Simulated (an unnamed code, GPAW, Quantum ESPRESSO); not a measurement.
# Simulated XPS, UPS and emission spectra of Al2Cu, part 5 of 7

Wanted: projected DOS of Al2Cu, weighted into photoemission and X-ray emission spectra, at several levels of theory.

unnamed code, Quantum ESPRESSO 7.5 and GPAW 26.7.0; DFT, LDA, plane-wave PAW, default files, scalar-relativistic (the session's first sound run).

So far. Step 3 (With PBEsol): Of the bands kept, 5 cross the Fermi level on this path. Step 5 (Quantum ESPRESSO: self-consistent run): The run ends at a pressure of -6.33 GPa, with forces up to 0.12 eV/Å.

### Step 7. Projected DOS and spectra

Level of this step: DFT, LDA, plane waves, ultrasoft GBRV pseudopotentials, scalar-relativistic (Quantum ESPRESSO).

projwfc.x splits the states by atom and shell, which the spectra need, since each shell has its own cross section.

projwfc.in reads:

```
&projwfc
  prefix = 'pes'
  outdir = './tmp'
  filpdos = 'pes'
  ngauss = 0
  degauss = 0.00735
  DeltaE = 0.05
  Emin = -26.19
  Emax = 21.81
/
```

Command:

```sh
$ OMP_NUM_THREADS=1 mpirun -n 4 projwfc.x -nk 4 -in projwfc.in > projwfc.out
```

The log of the run:

```text
[banner, memory and clock lines left out]
Program PROJWFC v.7.5 starts

          URL

     ./tmp/pes.save/

     IMPORTANT: XC functional enforced from input :
     Exchange-correlation= PZ
                           (   1   1   0   0   0   0   0)
     Any further DFT definition will be discarded
     Please, verify this is what you really want

     G-vector sticks info

     Gaussian broadening (read from input): ngauss,degauss=   0    0.007350

     Calling projwave ....

  Problem Sizes
  natomwfc =           42
  nbnd     =           41
  nkstot   =          244
  npwx     =         2610
  nkb      =           72

     Atomic states used for projection
     (read from pseudopotential files):

     state #   1: atom   1 (Cu ), wfc  1 (l=0 m= 1)
     state #   2: atom   1 (Cu ), wfc  2 (l=1 m= 1)
     state #   3: atom   1 (Cu ), wfc  2 (l=1 m= 2)
     state #   4: atom   1 (Cu ), wfc  2 (l=1 m= 3)
     state #   5: atom   1 (Cu ), wfc  3 (l=2 m= 1)
     state #   6: atom   1 (Cu ), wfc  3 (l=2 m= 2)
     state #   7: atom   1 (Cu ), wfc  3 (l=2 m= 3)
     state #   8: atom   1 (Cu ), wfc  3 (l=2 m= 4)
     state #   9: atom   1 (Cu ), wfc  3 (l=2 m= 5)
     state #  10: atom   1 (Cu ), wfc  4 (l=0 m= 1)
     state #  11: atom   1 (Cu ), wfc  5 (l=1 m= 1)
     state #  12: atom   1 (Cu ), wfc  5 (l=1 m= 2)
     state #  13: atom   1 (Cu ), wfc  5 (l=1 m= 3)
     state #  14: atom   2 (Cu ), wfc  1 (l=0 m= 1)
     state #  15: atom   2 (Cu ), wfc  2 (l=1 m= 1)
     state #  16: atom   2 (Cu ), wfc  2 (l=1 m= 2)
     state #  17: atom   2 (Cu ), wfc  2 (l=1 m= 3)
     state #  18: atom   2 (Cu ), wfc  3 (l=2 m= 1)
     state #  19: atom   2 (Cu ), wfc  3 (l=2 m= 2)
     state #  20: atom   2 (Cu ), wfc  3 (l=2 m= 3)
     state #  21: atom   2 (Cu ), wfc  3 (l=2 m= 4)
     state #  22: atom   2 (Cu ), wfc  3 (l=2 m= 5)
     state #  23: atom   2 (Cu ), wfc  4 (l=0 m= 1)
     state #  24: atom   2 (Cu ), wfc  5 (l=1 m= 1)
     state #  25: atom   2 (Cu ), wfc  5 (l=1 m= 2)
     state #  26: atom   2 (Cu ), wfc  5 (l=1 m= 3)
     state #  27: atom   3 (Al ), wfc  1 (l=0 m= 1)
     state #  28: atom   3 (Al ), wfc  2 (l=1 m= 1)
     state #  29: atom   3 (Al ), wfc  2 (l=1 m= 2)
     state #  30: atom   3 (Al ), wfc  2 (l=1 m= 3)
     state #  31: atom   4 (Al ), wfc  1 (l=0 m= 1)
     state #  32: atom   4 (Al ), wfc  2 (l=1 m= 1)
     state #  33: atom   4 (Al ), wfc  2 (l=1 m= 2)
     state #  34: atom   4 (Al ), wfc  2 (l=1 m= 3)
     state #  35: atom   5 (Al ), wfc  1 (l=0 m= 1)
     state #  36: atom   5 (Al ), wfc  2 (l=1 m= 1)
     state #  37: atom   5 (Al ), wfc  2 (l=1 m= 2)
     state #  38: atom   5 (Al ), wfc  2 (l=1 m= 3)
     state #  39: atom   6 (Al ), wfc  1 (l=0 m= 1)
     state #  40: atom   6 (Al ), wfc  2 (l=1 m= 1)
     state #  41: atom   6 (Al ), wfc  2 (l=1 m= 2)
     state #  42: atom   6 (Al ), wfc  2 (l=1 m= 3)

 k =   0.0000000000  0.0000000000  0.0000000000
==== e(   1) =  -103.00858 eV ====
     psi = 0.493*[#   1]+0.493*[#  14]+0.002*[#  27]+0.002*[#  31]+0.002*[#  35]
          +0.002*[#  39]
    |psi|^2 = 1.000
==== e(   2) =  -102.99916 eV ====
     psi = 0.499*[#   1]+0.499*[#  14]
    |psi|^2 = 1.000
==== e(   3) =   -60.85036 eV ====
     psi = 0.249*[#   3]+0.249*[#   4]+0.249*[#  16]+0.249*[#  17]
    |psi|^2 = 1.000
==== e(   4) =   -60.85035 eV ====
     psi = 0.249*[#   3]+0.249*[#   4]+0.249*[#  16]+0.249*[#  17]
    |psi|^2 = 1.000
==== e(   5) =   -60.84408 eV ====
     psi = 0.498*[#   2]+0.498*[#  15]+0.001*[#  11]+0.001*[#  24]
    |psi|^2 = 1.000
==== e(   6) =   -60.84132 eV ====
     psi = 0.250*[#   3]+0.250*[#   4]+0.250*[#  16]+0.250*[#  17]
    |psi|^2 = 1.000
==== e(   7) =   -60.84132 eV ====
     psi = 0.250*[#   3]+0.250*[#   4]+0.250*[#  16]+0.250*[#  17]
    |psi|^2 = 1.000
==== e(   8) =   -60.74587 eV ====
     psi = 0.498*[#   2]+0.498*[#  15]+0.002*[#  11]+0.002*[#  24]
    |psi|^2 = 1.000
==== e(   9) =    -0.91661 eV ====
     psi = 0.187*[#  27]+0.187*[#  31]+0.187*[#  35]+0.187*[#  39]+0.121*[#  10]
          +0.121*[#  23]+0.004*[#   1]+0.004*[#  14]
    |psi|^2 = 0.997
==== e(  10) =     4.51375 eV ====
     psi = 0.306*[#   9]+0.306*[#  22]+0.049*[#  27]+0.049*[#  31]+0.049*[#  35]
          +0.049*[#  39]+0.023*[#  29]+0.023*[#  30]+0.023*[#  33]+0.023*[#  34]
          +0.023*[#  37]+0.023*[#  38]+0.023*[#  41]+0.023*[#  42]
    |psi|^2 = 0.994
==== e(  11) =     4.71256 eV ====
     psi = 0.204*[#   6]+0.204*[#   7]+0.204*[#  19]+0.204*[#  20]+0.026*[#  27]
          +0.026*[#  31]+0.026*[#  35]+0.026*[#  39]+0.008*[#  29]+0.008*[#  30]
          +0.008*[#  33]+0.008*[#  34]+0.008*[#  37]+0.008*[#  38]+0.008*[#  41]
          +0.008*[#  42]
    |psi|^2 = 0.985
==== e(  12) =     4.71256 eV ====
     psi = 0.204*[#   6]+0.204*[#   7]+0.204*[#  19]+0.204*[#  20]+0.026*[#  27]
          +0.026*[#  31]+0.026*[#  35]+0.026*[#  39]+0.008*[#  29]+0.008*[#  30]
          +0.008*[#  33]+0.008*[#  34]+0.008*[#  37]+0.008*[#  38]+0.008*[#  41]
          +0.008*[#  42]
    |psi|^2 = 0.985
==== e(  13) =     4.71645 eV ====
     psi = 0.418*[#   5]+0.418*[#  18]+0.043*[#  10]+0.043*[#  23]+0.007*[#  27]
          +0.007*[#  31]+0.007*[#  35]+0.007*[#  39]+0.004*[#  29]+0.004*[#  30]
          +0.004*[#  33]+0.004*[#  34]+0.004*[#  37]+0.004*[#  38]+0.004*[#  41]
          +0.004*[#  42]
    |psi|^2 = 0.984
==== e(  14) =     5.63209 eV ====
     psi = 0.462*[#   8]+0.462*[#  21]+0.008*[#  29]+0.008*[#  30]+0.008*[#  33]
          +0.008*[#  34]+0.008*[#  37]+0.008*[#  38]+0.008*[#  41]+0.008*[#  42]

    |psi|^2 = 0.992
==== e(  15) =     5.76987 eV ====
     psi = 0.438*[#   8]+0.438*[#  21]+0.029*[#  28]+0.029*[#  32]+0.029*[#  36]
          +0.029*[#  40]
    |psi|^2 = 0.992
==== e(  16) =     6.07288 eV ====
     psi = 0.492*[#   9]+0.492*[#  22]
    |psi|^2 = 0.984
[...]
psi = 0.418*[#   5]+0.418*[#  18]+0.073*[#  10]+0.073*[#  23]
[...]
psi = 0.248*[#   6]+0.248*[#   7]+0.248*[#  19]+0.248*[#  20]
[...]
psi = 0.248*[#   6]+0.248*[#   7]+0.248*[#  19]+0.248*[#  20]
[...]
psi = 0.102*[#  12]+0.102*[#  13]+0.102*[#  25]+0.102*[#  26]+0.057*[#  29]
          +0.057*[#  30]+0.057*[#  33]+0.057*[#  34]+0.057*[#  37]+0.057*[#  38]
          +0.057*[#  41]+0.057*[#  42]+0.032*[#  27]+0.032*[#  31]+0.032*[#  35]
          +0.032*[#  39]
[...]
psi = 0.102*[#  12]+0.102*[#  13]+0.102*[#  25]+0.102*[#  26]+0.057*[#  29]
          +0.057*[#  30]+0.057*[#  33]+0.057*[#  34]+0.057*[#  37]+0.057*[#  38]
          +0.057*[#  41]+0.057*[#  42]+0.032*[#  27]+0.032*[#  31]+0.032*[#  35]
          +0.032*[#  39]
[...]
+0.004*[#  25]+0.004*[#  26]
[...]
+0.009*[#  13]+0.009*[#  25]+0.009*[#  26]
[...]
+0.044*[#  26]+0.018*[#   8]+0.018*[#  21]
[...]
+0.014*[#  31]+0.014*[#  35]+0.014*[#  39]
[...]
+0.002*[#   1]+0.002*[#  14]
[...]
+0.005*[#  39]+0.002*[#  10]+0.002*[#  23]
[...]
+0.009*[#  25]+0.009*[#  26]+0.001*[#  11]+0.001*[#  24]
[...]
+0.002*[#  12]+0.002*[#  13]+0.002*[#  25]+0.002*[#  26]
[...]
k =   0.1161935833  0.1161935833  0.0000000000
[...]
+0.001*[#  27]+0.001*[#  31]+0.001*[#  35]+0.001*[#  39]
[...]
psi = 0.499*[#   1]+0.499*[#  14]
[...]
+0.018*[#  10]+0.018*[#  23]
[...]
+0.002*[#  10]+0.002*[#  23]
[...]
+0.004*[#  19]+0.004*[#  20]
[...]
+0.008*[#  42]+0.002*[#  11]+0.002*[#  24]
[...]
+0.002*[#  13]+0.002*[#  25]+0.002*[#  26]
[...]
+0.016*[#  10]+0.016*[#  23]
[...]
+0.026*[#  39]+0.019*[#   8]+0.019*[#  21]
[...]
+0.020*[#  25]+0.020*[#  26]
[...]
+0.015*[#  10]+0.015*[#  23]+0.008*[#   9]+0.008*[#  22]
[...]
+0.001*[#  25]+0.001*[#  26]
[...]
+0.036*[#  26]+0.027*[#   8]+0.027*[#  21]
[...]
+0.011*[#  31]+0.011*[#  35]+0.011*[#  39]
[...]
k =   0.1742903750  0.1742903750  0.0000000000
[...]
psi = 0.498*[#   1]+0.498*[#  14]
[...]
+0.026*[#   5]+0.026*[#  18]+0.001*[#   1]+0.001*[#  14]
[...]
+0.002*[#  12]+0.002*[#  13]+0.002*[#  25]+0.002*[#  26]
[...]
+0.002*[#  12]+0.002*[#  13]+0.002*[#  25]+0.002*[#  26]
[...]
+0.032*[#  10]+0.032*[#  23]+0.012*[#   9]+0.012*[#  22]
[...]
+0.016*[#  25]+0.016*[#  26]+0.008*[#   8]+0.008*[#  21]
[...]
+0.007*[#  19]+0.007*[#  20]+0.005*[#  11]+0.005*[#  24]
[...]
+0.001*[#   6]+0.001*[#   7]+0.001*[#  19]+0.001*[#  20]
[...]
k =   0.2323871666  0.2323871666  0.0000000000
[...]
psi = 0.497*[#   1]+0.497*[#  14]
[...]
k =   0.2904839583  0.2904839583  0.0000000000
[...]
k =   0.3485807499  0.3485807499  0.0000000000
[...]
k =  -0.4066775416 -0.4066775416  0.0000000000
[...]
k =   0.0580967917  0.0000000000  0.0722725518
[...]
psi = 0.499*[#   1]+0.499*[#  14]
[...]
+0.001*[#  19]+0.001*[#  20]
[...]
psi = 0.490*[#   9]+0.490*[#  22]
[...]
+0.006*[#   9]+0.006*[#  22]
[...]
+0.019*[#   9]+0.019*[#  22]
[...]
psi = 0.089*[#  10]+0.0
[... cut ...]
       +0.002*[#  19]+0.002*[#  20]
[...]
+0.001*[#  18]+0.001*[#   1]+0.001*[#  14]
[...]
k =   0.0000000000  0.5809679166  0.0000000000
[...]
+0.002*[#  40]+0.001*[#  10]+0.001*[#  23]
[...]
+0.038*[#  42]+0.020*[#   9]+0.020*[#  22]
[...]
+0.021*[#  10]+0.021*[#  23]
[...]
+0.006*[#  38]+0.006*[#  41]+0.006*[#  42]
[...]
+0.003*[#  40]
[...]
psi = 0.248*[#   6]+0.248*[#   7]+0.248*[#  19]+0.248*[#  20]
[...]
psi = 0.248*[#   6]+0.248*[#   7]+0.248*[#  19]+0.248*[#  20]
[...]
+0.005*[#  10]+0.005*[#  23]
[...]
+0.002*[#  25]+0.002*[#  26]
[...]
+0.019*[#   5]+0.019*[#  18]+0.003*[#   8]+0.003*[#  21]
[...]
+0.019*[#  20]+0.003*[#  10]+0.003*[#  23]
[...]
+0.002*[#   5]+0.002*[#  18]+0.001*[#   1]+0.001*[#  14]
[...]
+0.008*[#  25]+0.008*[#  26]
[...]
+0.007*[#  20]
[...]
+0.003*[#   1]+0.003*[#  14]+0.002*[#   8]+0.002*[#  21]
[...]
+0.001*[#  18]
[...]
+0.016*[#  13]+0.016*[#  25]+0.016*[#  26]
[...]
+0.001*[#  27]+0.001*[#  31]+0.001*[#  35]+0.001*[#  39]
[...]
k =   0.0580967917  0.6390647082  0.0000000000
[...]
+0.002*[#  40]+0.002*[#  10]+0.002*[#  23]
[...]
psi = 0.249*[#   3]+0.249*[#   4]+0.249*[#  16]+0.249*[#  17]
[...]
psi = 0.249*[#   3]+0.249*[#   4]+0.249*[#  16]+0.249*[#  17]
[...]
psi = 0.498*[#   2]+0.498*[#  15]+0.001*[#  11]+0.001*[#  24]
[...]
psi = 0.250*[#   3]+0.250*[#   4]+0.250*[#  16]+0.250*[#  17]
[...]
psi = 0.250*[#   3]+0.250*[#   4]+0.250*[#  16]+0.250*[#  17]
[...]
psi = 0.498*[#   2]+0.498*[#  15]+0.002*[#  11]+0.002*[#  24]
[...]
+0.004*[#   8]+0.004*[#  21]+0.003*[#   5]+0.003*[#  18]
[...]
+0.003*[#  22]
[...]
+0.001*[#  14]
[...]
psi = 0.101*[#   5]+0.101*[#  18]+0.074*[#   8]+0.074*[#  21]+0.042*[#  27]
[...]
+0.030*[#  10]+0.030*[#  23]+0.002*[#   9]+0.002*[#  22]
    |psi|^2 = 0.991
==== e(  13) =     4.69206 eV ====
     psi = 0.147*[#  28]+0.147*[#  32]+0.147*[#  36]+0.147*[#  40]+0.137*[#   5]
[...]
+0.001*[#  12]+0.001*[#  13]+0.001*[#  25]+0.001*[#  26]
    |psi|^2 = 0.997
==== e(  14) =     4.80169 eV ====
     psi = 0.170*[#   6]+0.170*[#   7]+0.170*[#  19]+0.170*[#  20]+0.044*[#  27]
[...]
+0.005*[#  38]+0.005*[#  41]+0.005*[#  42]
    |psi|^2 = 0.983
==== e(  15) =     5.00513 eV ====
     psi = 0.222*[#   6]+0.222*[#   7]+0.222*[#  19]+0.222*[#  20]+0.008*[#  29]
[...]
+0.006*[#  39]
    |psi|^2 = 0.983
==== e(  16) =     5.56294 eV ====
     psi = 0.324*[#   5]+0.324*[#  18]+0.046*[#   9]+0.046*[#  22]+0.018*[#  29]
[...]
+0.010*[#  23]+0.010*[#  12]+0.010*[#  13]+0.010*[#  25]+0.010*[#  26]
          +0.003*[#  27]+0.003*[#  31]+0.003*[#  35]+0.003*[#  39]+0.002*[#   1]
          +0.002*[#  14]
    |psi|^2 = 0.987
==== e(  17) =     5.69175 eV ====
     psi = 0.190*[#  11]+0.190*[#  24]+0.081*[#  27]+0.081*[#  31]+0.081*[#  35]
          +0.081*[#  39]+0.053*[#   6]+0.053*[#   7]+0.053*[#  19]+0.053*[#  20]
          +0.009*[#  29]+0.009*[#  30]+0.009*[#  33]+0.009*[#  34]+0.009*[#  37]
          +0.009*[#  38]+0.009*[#  41]+0.009*[#  42]+0.001*[#   2]+0.001*[#  15]

    |psi|^2 = 0.989
==== e(  18) =     5.76041 eV ====
     psi = 0.455*[#   9]+0.455*[#  22]+0.020*[#  28]+0.020*[#  32]+0.020*[#  36]
          +0.020*[#  40]
    |psi|^2 = 0.990
==== e(  19) =     5.79603 eV ====
     psi = 0.413*[#   9]+0.413*[#  22]+0.023*[#   5]+0.023*[#  18]+0.009*[#  12]
          +0.009*[#  13]+0.009*[#  25]+0.009*[#  26]+0.008*[#  29]+0.008*[#  30]
          +0.008*[#  33]+0.008*[#  34]+0.008*[#  37]+0.008*[#  38]+0.008*[#  41]
          +0.008*[#  42]+0.003*[#   8]+0.003*[#  21]+0.002*[#  10]+0.002*[#  23]
          +0.001*[#  27]+0.001*[#  31]+0.001*[#  35]+0.001*[#  39]
    |psi|^2 = 0.984
==== e(  20) =     6.03039 eV ====
     psi = 0.486*[#   8]+0.486*[#  2
```

This step gave:

```
share of occupied states in no projected shell : 0.0101 of the occupied states in the window
DOS at the Fermi level                         : 2.038 states/eV/cell
```

Maxima picked by a test of local sharpness, so broad peaks and shoulders can be missing; peaks within 0.45 eV of a curve's cut are left out. Valence peaks, by row:

| photon energy (eV) | binding energy (eV) | height (% of the maximum within 13 eV) | main shell | its share (%) |
| --- | --- | --- | --- | --- |
| 21.2 | 4.001 | 100 | Cu 3d | 98.64 |
| 21.2 | 3.351 | 55.52 | Cu 3d | 97.92 |
| 21.2 | 0.6507 | 5.399 | Cu 3d | 65.41 |
| 100 | 4.001 | 100 | Cu 3d | 99.36 |
| 100 | 3.351 | 55.24 | Cu 3d | 99.12 |
| 100 | 0.6507 | 4.39 | Cu 3d | 81.03 |
| 250 | 4.001 | 100 | Cu 3d | 99.48 |
| 250 | 3.351 | 55.23 | Cu 3d | 99.25 |
| 250 | 0.6507 | 4.261 | Cu 3d | 83.58 |
| 1487 | 4.001 | 100 | Cu 3d | 98.14 |
| 1487 | 3.351 | 55.71 | Cu 3d | 97.08 |
| 1487 | 0.6507 | 6.185 | Cu 3d | 56.81 |
| 8048 | 4.001 | 100 | Cu 3d | 84.15 |
| 8048 | 3.301 | 59.29 | Cu 3d | 78.09 |
| 8048 | 2.001 | 19.66 | Al 3s | 38.92 |
| 8048 | 0.6007 | 23.51 | Al 3s | 55.68 |

Spectra as before, but with a recipe of its own (widths, and in some runs the light), which changes peak heights and what is resolved: Gaussian 0.3 eV, Lorentzian 0.05 eV plus 0.03 times the binding energy, unpolarised light, analyser at 54.7°, Fermi edge at 300 K; some photon energies differ too.

[end of part 5 of 7]

[Logs are printed without paths, hosts, clocks, repeated set-up lines and the standing remarks that a program may print on its own settings, such as how far it seeks lower states.]

[Hosts, paths, dates, database ids (printed as entryN), source tags and the programs' standing remarks are cut or masked in the printed files.]

[Maps of the electrostatic potential energy from the unnamed code leave out the sawtooth potential of an applied field or a dipole correction, so their vacuum need not be flat; work functions include it.]

[Peak lists hold at most the 14 tallest peaks of each spectrum; further lines can be left out.]
